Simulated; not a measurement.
**Electron scattering at the Σ5 (210) boundary in fcc Cu**

Aim: the relaxed structure and the specific resistance of the Σ5 (210) boundary in fcc Cu.

Method: plane-wave DFT, PBEsol, PAW files; relaxation of a bicrystal slab with its lowest layers held; PAW set soft_1, in the first sound run; inputs show where later runs differ.

**1. The structure**

The cell holds 23 atoms: 23 Cu. Cell: a = 4.427 Å, b = 3.615 Å, c = 29.592 Å, α = 90.0°, β = 90.0°, γ = 65.9°. It derives from Cu. built on the (2 1 0) plane; 2 overlapping atoms removed and the grains opened by 0 Å. Vacuum lies along c.

**2. Relaxing the bicrystal**

The boundary is built by mirroring the lower grain in the boundary plane and removing any atoms that overlap. A thin bicrystal slab is relaxed first, with the lowest layers held and the upper grain free to shift and open.

The input, input.yaml:

```yaml
crystal:
  lattice:
    - [4.4274037203, 0.0, 0.0]
    - [1.4758012401, 3.2999918941, 0.0]
    - [0.0, 0.0, 29.5915814808]
  atoms:
    - { symbol: Cu, position: [1.0e-10, 0.9999999999, 0.1689669747] }
    - { symbol: Cu, position: [0.6000000001, 0.6999999999, 0.1962831771] }
    - { symbol: Cu, position: [0.2000000001, 0.3999999999, 0.2235993796] }
    - { symbol: Cu, position: [0.8000000001, 0.0999999999, 0.250915582] }
    - { symbol: Cu, position: [0.4000000001, 0.7999999999, 0.2782317844] }
    - { symbol: Cu, position: [1.0e-10, 0.5, 0.3055479868] }
    - { symbol: Cu, position: [0.6000000001, 0.2, 0.3328641892] }
    - { symbol: Cu, position: [0.2, 0.9, 0.3601803916] }
    - { symbol: Cu, position: [0.8, 0.6, 0.3874965941] }
    - { symbol: Cu, position: [0.4, 0.3, 0.4148127965] }
    - { symbol: Cu, position: [0.0, 0.0, 0.4421289989] }
    - { symbol: Cu, position: [0.8, 0.6, 0.4967614037] }
    - { symbol: Cu, position: [0.2, 0.9, 0.5240776062] }
    - { symbol: Cu, position: [0.6000000001, 0.2, 0.5513938086] }
    - { symbol: Cu, position: [1.0e-10, 0.5, 0.578710011] }
    - { symbol: Cu, position: [0.4000000001, 0.7999999999, 0.6060262134] }
    - { symbol: Cu, position: [0.8000000001, 0.0999999999, 0.6333424158] }
    - { symbol: Cu, position: [0.2000000001, 0.3999999999, 0.6606586182] }
    - { symbol: Cu, position: [0.6000000001, 0.6999999999, 0.6879748207] }
    - { symbol: Cu, position: [1.0e-10, 0.9999999999, 0.7152910231] }
    - { symbol: Cu, position: [0.4000000002, 0.2999999999, 0.7426072255] }
    - { symbol: Cu, position: [0.8000000002, 0.5999999999, 0.7699234279] }
    - { symbol: Cu, position: [0.2000000002, 0.8999999999, 0.7972396303] }
kpoints:
  mp_grid: { grid: [7, 7, 1] }
hamiltonian:
  xc: pbesol
  pseudopotentials: { kind: paw, paw: { folder: soft_1 }, xc_functional: pbe }
scf:
  occupations: { method: fermi_dirac, width: 0.1 }
relax:
  f_tol: 0.03
  max_steps: 80
  constraints: [{ sites: [0, 1, 2, 3] }]
```

The run is started by

```bash
$ dft run input.yaml --threads 4 --pin off --max-ram 15360MiB --backend cpu --events-out ev --progress --plain --runs-dir out
```

Numbers of over 12 decimals in the logs are rounded to 6 here.

The program printed:

```text
Engine: dft, aarch64-unknown-linux-gnu
Pseudopotentials: kind: paw
Pseudopotential: Cu, paw, valence charge 19, recommended cutoff 420 eV (normal), soft_1/Cu.paw
Functional definition: PBEsol
  exchange = pbesol_x
  correlation = pbesol_c
Crystal: 23 atoms, lattice volume = 432.345 Å³
Basis set: ecut = 420 eV, 8449 PW (Γ), exchange–correlation on 60×50×400 points (8 copies of the dense FFT grid, shifted against one another)
Bands: 263, of which v1, the nominal top of the filled ones, is band 219 counted from 1 (218 counted from 0)
Symmetry: 2 space group operations
Space group: Cm (ITA 8), of the structure as read, at distance tolerance 7.6e-5 Å
k-points: 16 of 49 (time reversal used)
Non-local potential: Cu, projectors of the file, l = 0: 3, l = 1: 2, l = 2: 3, l = 3: 1
PAW form: soft (Blöchl's): semilocal exchange-correlation on the pseudo side does not see the compensation charge
PAW frozen core: Cu, regenerated for the run's functional, and the local potential with it (the file was generated under x = pbe(κ = 0.804, μ = 0.219515), c = pbe(β = 0.066725))
PAW one-centre angular grid: Cu, 590 points (default); XC on 64 Gauss nodes
Initial density: superposition of atomic densities (neutral atoms: chi_scale 0, normalization atom)
Initial wavefunctions: pseudopotential atomic-orbital guess
Functional: x = pbesol(κ = 0.804, μ = 0.123457), c = pbesol(β = 0.046)
SCF iter   1: F=—  HF=-151559.376391 eV  |F-HF|=—  |Δ(HF+E_count)|=         —  Δρ=2.24e-1  dr2=1.30e2  ethr=3.10e-3  ⟨swp⟩=5.9  Hψ=15548  notcnv=0  defer=140
preconditioner: auto → LDOS  [metal: Δε(μ)=0.014 eV  Ē_g=8.032 eV  σ=0.100 eV  W_gap=0.04  n_scr=142 (ndim 8)  ℏωp=28.4 eV  f_vac=0.323  D(μ)=11.79/eV (n_scr^D=94)  β→1.0]
SCF iter   2: F=—  HF=-151719.421696 eV  |F-HF|=—  |Δ(HF+E_count)|=    1.60e2  Δρ=4.67e-1  dr2=5.51e2  ethr=3.10e-3  ⟨swp⟩=4.0  Hψ=13994  notcnv=0  defer=429  recentre
SCF iter   3: F=—  HF=-151537.427610 eV  |F-HF|=—  |Δ(HF+E_count)|=    1.82e2  Δρ=4.48e-2  dr2=5.69e0  ethr=3.10e-3  ⟨swp⟩=4.0  Hψ=11299  notcnv=0  defer=477
SCF iter   4: F=—  HF=-151536.584560 eV  |F-HF|=—  |Δ(HF+E_count)|=   8.43e-1  Δρ=2.17e-2  dr2=1.19e0  ethr=1.30e-3  ⟨swp⟩=2.2  Hψ=6990  notcnv=0  defer=471
SCF iter   5: F=—  HF=-151536.365792 eV  |F-HF|=—  |Δ(HF+E_count)|=   2.19e-1  Δρ=4.49e-3  dr2=5.89e-2  ethr=2.73e-4  ⟨swp⟩=2.0  Hψ=7209  notcnv=0  defer=471
SCF iter   6: F=—  HF=-151536.377650 eV  |F-HF|=—  |Δ(HF+E_count)|=   1.19e-2  Δρ=2.17e-3  dr2=1.72e-2  ethr=1.35e-5  ⟨swp⟩=2.0  Hψ=5904  notcnv=0  defer=471
SCF iter   7: F=—  HF=-151536.378248 eV  |F-HF|=—  |Δ(HF+E_count)|=   5.98e-4  Δρ=8.05e-4  dr2=3.10e-3  ethr=3.94e-6  ⟨swp⟩=2.0  Hψ=5779  notcnv=0  defer=471
SCF iter   8: F=—  HF=-151536.378653 eV  |F-HF|=—  |Δ(HF+E_count)|=   4.05e-4  Δρ=4.71e-4  dr2=1.08e-3  ethr=7.10e-7  ⟨swp⟩=2.0  Hψ=5751  notcnv=0  defer=471
SCF iter   9: F=—  HF=-151536.378599 eV  |F-HF|=—  |Δ(HF+E_count)|=   5.37e-5  Δρ=1.53e-4  dr2=1.66e-4  ethr=2.46e-7  ⟨swp⟩=2.0  Hψ=5291  notcnv=0  defer=471
SCF iter  10: F=-151536.378626 eV  HF=-151536.378623 eV  |F-HF|=3.87e-6  |Δ(HF+E_count)|=   2.34e-5  Δρ=6.74e-5  dr2=1.47e-5  ethr=5.15e-9  ⟨swp⟩=3.0  Hψ=15517  notcnv=0
SCF 1 converged in 10 iterations: F = -151536.378626 eV  dr2 = 1.47e-5
  greatest PAW one-centre occupation: 1.000 electrons in one spin orbital (limit 2), on the Cu atom at site 22 (counted from 0), in its partial waves of l = 0
relax step   1: F+E_penalty+E_count = -151536.37862643 eV  Δ(F+E_penalty+E_count) = +0.000e0 eV  max|allowed force component| = 9.281e-1 eV/Å  Δτ_max = 0.0000 Å  (10 SCF iters, dr2 threshold 2.25e-5 eV, accepted)
Initial density: handed on by an earlier stage of this run
Initial wavefunctions: those handed on with the density
iter 1 solved again at ethr=3.82e-4 eV; its pass at ethr=3.10e-3 eV (dr2=1.67e0 eV) is discarded
SCF iter   1: F=—  HF=-151536.907537 eV  |F-HF|=—  |Δ(HF+E_count)|=         —  Δρ=2.08e-2  dr2=1.65e0  ethr=3.82e-4  ⟨swp⟩=1.2  Hψ=17247  notcnv=0  defer=224
preconditioner: auto → LDOS  [metal: Δε(μ)=0.012 eV  Ē_g=8.871 eV  σ=0.100 eV  W_gap=0.03  n_scr=142 (ndim 8)  ℏωp=28.4 eV  f_vac=0.325  D(μ)=8.34/eV (n_scr^D=34)  β→1.0]
SCF iter   2: F=—  HF=-151537.002521 eV  |F-HF|=—  |Δ(HF+E_count)|=   9.50e-2  Δρ=2.63e-2  dr2=2.05e0  ethr=3.78e-4  ⟨swp⟩=2.7  Hψ=7368  notcnv=0  defer=224
SCF iter   3: F=—  HF=-151536.626293 eV  |F-HF|=—  |Δ(HF+E_count)|=   3.76e-1  Δρ=8.19e-3  dr2=5.16e-1  ethr=3.78e-4  ⟨swp⟩=2.0  Hψ=8251  notcnv=0  defer=482
SCF iter   4: F=—  HF=-151536.597001 eV  |F-HF|=—  |Δ(HF+E_count)|=   2.93e-2  Δρ=2.85e-3  dr2=5.04e-2  ethr=1.18e-4  ⟨swp⟩=2.0  Hψ=5317  notcnv=0  defer=482
SCF iter   5: F=—  HF=-151536.596782 eV  |F-HF|=—  |Δ(HF+E_count)|=   2.18e-4  Δρ=2.74e-3  dr2=1.94e-2  ethr=1.15e-5  ⟨swp⟩=2.5  Hψ=7129  notcnv=0  defer=482
SCF iter   6: F=—  HF=-151536.594023 eV  |F-HF|=—  |Δ(HF+E_count)|=   2.76e-3  Δρ=3.95e-4  dr2=8.33e-4  ethr=4.44e-6  ⟨swp⟩=2.1  Hψ=7055  notcnv=0  defer=482
SCF iter   7: F=—  HF=-151536.594202 eV  |F-HF|=—  |Δ(HF+E_count)|=   1.78e-4  Δρ=1.57e-4  dr2=3.87e-4  ethr=1.91e-7  ⟨swp⟩=2.1  Hψ=5777  notcnv=0  defer=482
SCF iter   8: F=—  HF=-151536.594462 eV  |F-HF|=—  |Δ(HF+E_count)|=   2.61e-4  Δρ=1.63e-4  dr2=1.21e-4  ethr=8.86e-8  ⟨swp⟩=2.2  Hψ=5823  notcnv=0  defer=482
SCF iter   9: F=-151536.594432 eV  HF=-151536.594447 eV  |F-HF|=1.46e-5  |Δ(HF+E_count)|=   1.56e-5  Δρ=7.16e-5  dr2=2.16e-5  ethr=1.23e-8  ⟨swp⟩=3.0  Hψ=14893  notcnv=0
SCF 2 converged in 9 iterations: F = -151536.594432 eV  dr2 = 2.16e-5
  greatest PAW one-centre occupation: 1.000 electrons in one spin orbital (limit 2), on the Cu atom at site 0 (counted from 0), in its partial waves of l = 0
relax step   2: F+E_penalty+E_count = -151536.59443229 eV  Δ(F+E_penalty+E_count) = -2.158e-1 eV  max|allowed force component| = 6.271e-1 eV/Å  Δτ_max = 0.1938 Å  (9 SCF iters, dr2 threshold 5.38e-5 eV, accepted)
iter 1 solved again at ethr=2.53e-4 eV; its pass at ethr=3.10e-3 eV (dr2=1.11e0 eV) is discarded
SCF iter   1: F=—  HF=-151537.022729 eV  |F-HF|=—  |Δ(HF+E_count)|=         —  Δρ=1.91e-2  dr2=1.22e0  ethr=2.53e-4  ⟨swp⟩=1.6  Hψ=15172  notcnv=0  defer=448
preconditioner: auto → LDOS  [metal: Δε(μ)=0.024 eV  Ē_g=8.915 eV  σ=0.100 eV  W_gap=0.06  n_scr=142 (ndim 8)  ℏωp=28.4 eV  f_vac=0.330  D(μ)=8.21/eV (n_scr^D=34)  β→1.0]
SCF iter   2: F=—  HF=-151537.054919 eV  |F-HF|=—  |Δ(HF+E_count)|=   3.22e-2  Δρ=2.21e-2  dr2=1.47e0  ethr=2.53e-4  ⟨swp⟩=2.7  Hψ=7437  notcnv=0  defer=448
SCF iter   3: F=—  HF=-151536.813346 eV  |F-HF|=—  |Δ(HF+E_count)|=   2.42e-1  Δρ=9.38e-3  dr2=4.09e-1  ethr=2.53e-4  ⟨swp⟩=2.1  Hψ=8254  notcnv=0  defer=482
[...]
SCF iter  10: F=-151536.770415 eV  HF=-151536.770415 eV  |F-HF|=1.39e-7  |Δ(HF+E_count)|=   1.91e-6  Δρ=2.19e-5  dr2=2.00e-6  ethr=5.62e-9  ⟨swp⟩=4.0  Hψ=11809  notcnv=0
SCF 3 converged in 10 iterations: F = -151536.770415 eV  dr2 = 2.00e-6
relax step   3: F+E_penalty+E_count = -151536.77041482 eV  Δ(F+E_penalty+E_count) = -1.760e-1 eV  max|allowed force component| = 1.992e-1 eV/Å  Δτ_max = 0.1938 Å  (10 SCF iters, dr2 threshold 2.46e-5 eV, accepted)
[... from here on, the SCF cycles and remarks between the steps are left out ...]
relax step   4: F+E_penalty+E_count = -151536.95859477 eV  Δ(F+E_penalty+E_count) = -1.882e-1 eV  max|allowed force component| = 1.509e-1 eV/Å  Δτ_max = 0.2000 Å  (11 SCF iters, dr2 threshold 4.00e-6 eV, accepted)
relax step   5: F+E_penalty+E_count = -151537.09022328 eV  Δ(F+E_penalty+E_count) = -1.316e-1 eV  max|allowed force component| = 6.658e-2 eV/Å  Δτ_max = 0.1900 Å  (11 SCF iters, dr2 threshold 2.30e-6 eV, accepted)
relax step   6: F+E_penalty+E_count = -151537.17186121 eV  Δ(F+E_penalty+E_count) = -8.164e-2 eV  max|allowed force component| = 2.034e-1 eV/Å  Δτ_max = 0.1952 Å  (12 SCF iters, accepted)
relax step   7: F+E_penalty+E_count = -151537.20710271 eV  Δ(F+E_penalty+E_count) = -3.524e-2 eV  max|allowed force component| = 1.250e-1 eV/Å  Δτ_max = 0.2000 Å  (10 SCF iters, dr2 threshold 8.05e-6 eV, accepted)
relax step   8: F+E_penalty+E_count = -151537.21121180 eV  Δ(F+E_penalty+E_count) = -4.109e-3 eV  max|allowed force component| = 1.304e-1 eV/Å  Δτ_max = 0.1656 Å  (9 SCF iters, dr2 threshold 5.90e-6 eV, accepted)
relax step   9: F+E_penalty+E_count = -151537.22097516 eV  Δ(F+E_penalty+E_count) = -9.763e-3 eV  max|allowed force component| = 7.505e-3 eV/Å  Δτ_max = 0.0637 Å  (9 SCF iters, dr2 threshold 6.43e-6 eV, accepted)
relax step  10: F+E_penalty+E_count = -151537.22097729 eV  Δ(F+E_penalty+E_count) = -2.131e-6 eV  max|allowed force component| = 7.481e-3 eV/Å  Δτ_max = 0.0000 Å  (4 SCF iters, accepted)
SCF iter   1: F=—  HF=-151537.245912 eV  |F-HF|=—  |Δ(HF+E_count)|=         —  Δρ=4.82e-3  dr2=5.68e-2  ethr=1.24e-4  ⟨swp⟩=4.8  Hψ=8894  notcnv=0  defer=478
preconditioner: auto → LDOS  [metal: Δε(μ)=0.028 eV  Ē_g=9.185 eV  σ=0.100 eV  W_gap=0.07  n_scr=142 (ndim 8)  ℏωp=28.4 eV  f_vac=0.359  D(μ)=6.82/eV (n_scr^D=28)  β→1.0]
SCF iter   2: F=—  HF=-151537.228823 eV  |F-HF|=—  |Δ(HF+E_count)|=   1.71e-2  Δρ=3.15e-3  dr2=3.22e-2  ethr=1.30e-5  ⟨swp⟩=2.2  Hψ=8061  notcnv=0  defer=478
SCF iter   3: F=—  HF=-151537.229899 eV  |F-HF|=—  |Δ(HF+E_count)|=   1.08e-3  Δρ=3.93e-3  dr2=3.98e-2  ethr=7.36e-6  ⟨swp⟩=2.5  Hψ=7133  notcnv=0  defer=478
SCF iter   4: F=—  HF=-151537.223338 eV  |F-HF|=—  |Δ(HF+E_count)|=   6.56e-3  Δρ=1.44e-3  dr2=5.12e-3  ethr=7.36e-6  ⟨swp⟩=2.0  Hψ=5822  notcnv=0  defer=478
SCF iter   5: F=—  HF=-151537.222319 eV  |F-HF|=—  |Δ(HF+E_count)|=   1.02e-3  Δρ=5.95e-4  dr2=8.50e-4  ethr=1.17e-6  ⟨swp⟩=2.3  Hψ=6938  notcnv=0  defer=478
SCF iter   6: F=—  HF=-151537.222104 eV  |F-HF|=—  |Δ(HF+E_count)|=   2.15e-4  Δρ=1.11e-4  dr2=3.35e-5  ethr=1.95e-7  ⟨swp⟩=2.0  Hψ=6530  notcnv=0  defer=478
SCF iter   7: F=—  HF=-151537.221795 eV  |F-HF|=—  |Δ(HF+E_count)|=   3.08e-4  Δρ=7.43e-5  dr2=1.68e-5  ethr=7.66e-9  ⟨swp⟩=3.0  Hψ=8958  notcnv=0  defer=478
SCF iter   8: F=—  HF=-151537.221795 eV  |F-HF|=—  |Δ(HF+E_count)|=   3.40e-7  Δρ=5.80e-5  dr2=1.02e-5  ethr=3.84e-9  ⟨swp⟩=2.1  Hψ=6393  notcnv=0  defer=478
SCF iter   9: F=—  HF=-151537.221794 eV  |F-HF|=—  |Δ(HF+E_count)|=   1.61e-6  Δρ=1.76e-5  dr2=1.06e-6  ethr=2.34e-9  ⟨swp⟩=2.0  Hψ=5926  notcnv=0  defer=478
SCF iter  10: F=-151537.221793 eV  HF=-151537.221793 eV  |F-HF|=2.18e-9  |Δ(HF+E_count)|=   8.42e-8  Δρ=4.20e-6  dr2=8.33e-8  ethr=2.29e-11  ⟨swp⟩=3.6  Hψ=16761  notcnv=0
SCF 11 converged in 10 iterations: F = -151537.221793 eV  dr2 = 8.33e-8
relax step  11: F+E_penalty+E_count = -151537.22179342 eV  Δ(F+E_penalty+E_count) = -8.161e-4 eV  max|allowed force component| = 1.505e-2 eV/Å  Δτ_max = 0.0315 Å  (10 SCF iters, accepted)
SCF converged after 10 iterations
Free energy (F): -151537.221793 eV
Harris-Foulkes:  -151537.221793 eV  (|F-HF|=2.18e-9)
Internal energy: -151536.995131 eV  (E = F + TS)
E sigma→0 (E₀):  -151537.108462 eV
Entropy (-TS):   -0.226662 eV (-9.855 meV/atom)
Fermi energy:    8.556561 eV
--- Per-component energies (eV) ---
  E_band       = -11803.645339
  E_kinetic    = 6033.546354
  E_local      = -952314.233081  (includes V_loc(G=0)·N_el)
  E_nonlocal   = 20515.081521
  E_hartree    = 466519.870896
  E_xc         = -1575.699157
  E_vxc        = -2042.075208  (∫ρ·V_xc dr)
  E_paw        = -40920.570079  (= ΣΔE_a)
  E_vpaw       = -17035.589422  (= ΣTr[D̂ρ^β])
  E_aug_tail   = 0.021891  (compensation charges beyond the density's cutoff)
  E_ewald      = 350200.243863
  E_core_change = 4.742661  (= ΣΔE_core)
  E_smearing   = -0.226662  (= −TS)
  E_closure    = -0.000000  (closes the sum)
  Σ components = -151537.221793   (vs F -151537.221793, Δ=0.00e0)
--- Forces (eV/Å), atoms counted from 1 ---
  atom   1  Cu    -0.02116281     0.00946430     0.92050048
  atom   2  Cu     0.08478350    -0.03791633     0.04847727
  atom   3  Cu    -0.02924389     0.01307826    -0.53536563
  atom   4  Cu    -0.05421675     0.02424647    -0.42437963
  atom   5  Cu     0.00082167    -0.00036746    -0.00263698
  atom   6  Cu     0.00089952    -0.00040228    -0.00604072
  atom   7  Cu    -0.00088066     0.00039384    -0.00840034
  atom   8  Cu    -0.00304360     0.00136114    -0.00412415
  atom   9  Cu     0.00496294    -0.00221950     0.00005804
  atom  10  Cu     0.00600956    -0.00268756     0.01505142
  atom  11  Cu    -0.00062864     0.00028114     0.00321385
  atom  12  Cu    -0.00353323     0.00158011    -0.00367210
  atom  13  Cu     0.00052194    -0.00023342    -0.01092948
  atom  14  Cu    -0.00070671     0.00031605     0.00166448
  atom  15  Cu     0.00200171    -0.00089519     0.00368954
  atom  16  Cu     0.00130071    -0.00058169    -0.00381824
  atom  17  Cu     0.00193259    -0.00086428    -0.00380184
  atom  18  Cu     0.00082794    -0.00037027    -0.00355713
  atom  19  Cu     0.00161885    -0.00072397     0.00122181
  atom  20  Cu     0.00218432    -0.00097686     0.00346639
  atom  21  Cu     0.00159316    -0.00071248     0.00245688
  atom  22  Cu     0.00252680    -0.00113002     0.00329101
  atom  23  Cu     0.00143248    -0.00064062     0.00372867
  max |Σ_I F_I| component: 9.36e-5 eV/Å
--- Relaxed structure (11 steps of the walk, 11 accepted, 0 SCFs on fresh bases) ---
  F+E_penalty+E_count = -151537.22179342 eV   max|allowed force component| = 1.505e-2 eV/Å
  atoms:
    - { symbol: Cu, position: [9.999989725173464e-11, 1.000000, 0.1689669747] }
    - { symbol: Cu, position: [0.6000000001, 0.700000, 0.1962831771] }
    - { symbol: Cu, position: [0.2000000001, 0.400000, 0.223599] }
    - { symbol: Cu, position: [0.800000, 0.100000, 0.250916] }
    - { symbol: Cu, position: [0.398759, 0.800621, 0.276242] }
    - { symbol: Cu, position: [-0.00817197, 0.504086, 0.303269] }
    - { symbol: Cu, position: [0.586254, 0.206873, 0.330756] }
    - { symbol: Cu, position: [0.192433, 0.903783, 0.354210] }
    - { symbol: Cu, position: [0.764351, 0.617824, 0.381832] }
    - { symbol: Cu, position: [0.364976, 0.317512, 0.422408] }
    - { symbol: Cu, position: [-0.036730, 0.018365, 0.426103] }
    - { symbol: Cu, position: [0.733958, 0.633021, 0.468500] }
    - { symbol: Cu, position: [0.162188, 0.918906, 0.498490] }
    - { symbol: Cu, position: [0.555542, 0.222229, 0.520420] }
    - { symbol: Cu, position: [-0.042358, 0.521179, 0.548320] }
    - { symbol: Cu, position: [0.367025, 0.816488, 0.575515] }
    - { symbol: Cu, position: [0.768773, 0.115613, 0.601107] }
    - { symbol: Cu, position: [0.172931, 0.413535, 0.627890] }
    - { symbol: Cu, position: [0.574151, 0.712925, 0.654179] }
    - { symbol: Cu, position: [-0.024123, 1.012061, 0.679957] }
    - { symbol: Cu, position: [0.390455, 0.304772, 0.708595] }
    - { symbol: Cu, position: [0.788342, 0.605829, 0.733155] }
    - { symbol: Cu, position: [0.184943, 0.907529, 0.755169] }
```

Run time: 18 min. Hardware: 4 threads of Arm Neoverse V1, shared host; peak memory 3 GiB.

Step by step:

```tsv
step	energy less that of the first step (eV)	largest force component (eV/Å)
1	0.0000	0.9281
2	-0.2158	0.6271
3	-0.3918	0.1992
4	-0.5800	0.1509
5	-0.7116	0.0666
6	-0.7932	0.2034
7	-0.8285	0.1250
8	-0.8326	0.1304
9	-0.8423	0.0075
10	-0.8424	0.0075
11	-0.8432	0.0151
```

Forces are held to the 2 operations that the run works with; a distortion that breaks them can't arise in this run.

The atoms that moved most (Å):

```tsv
atom	dx	dy	dz	length
Cu23	-0.056	0.025	-1.245	1.246
Cu22	-0.043	0.019	-1.088	1.089
Cu20	-0.089	0.040	-1.046	1.050
Cu21	-0.035	0.016	-1.006	1.007
Cu19	-0.095	0.043	-1.000	1.006
Cu18	-0.100	0.045	-0.970	0.976
Cu17	-0.115	0.052	-0.954	0.962
Cu14	-0.164	0.073	-0.917	0.934
```

Numbers from this step:

```yaml
free_energy: -151537.2218 eV
energy_at_zero_smearing: -151537.1085 eV
fermi_energy: 8.557 eV
```

The largest force component on a free atom ends at 0.015 eV/Å, under the tolerance of 0.03, after 11 steps.

(Part 1 of 3 ends here.)

[Logs are printed without paths, hosts, clocks, repeated set-up lines and the standing remarks that a program may print on its own settings, such as how far it seeks lower states.]

[Hosts, paths, dates, database ids (printed as entryN), source tags and the programs' standing remarks are cut or masked in the printed files.]
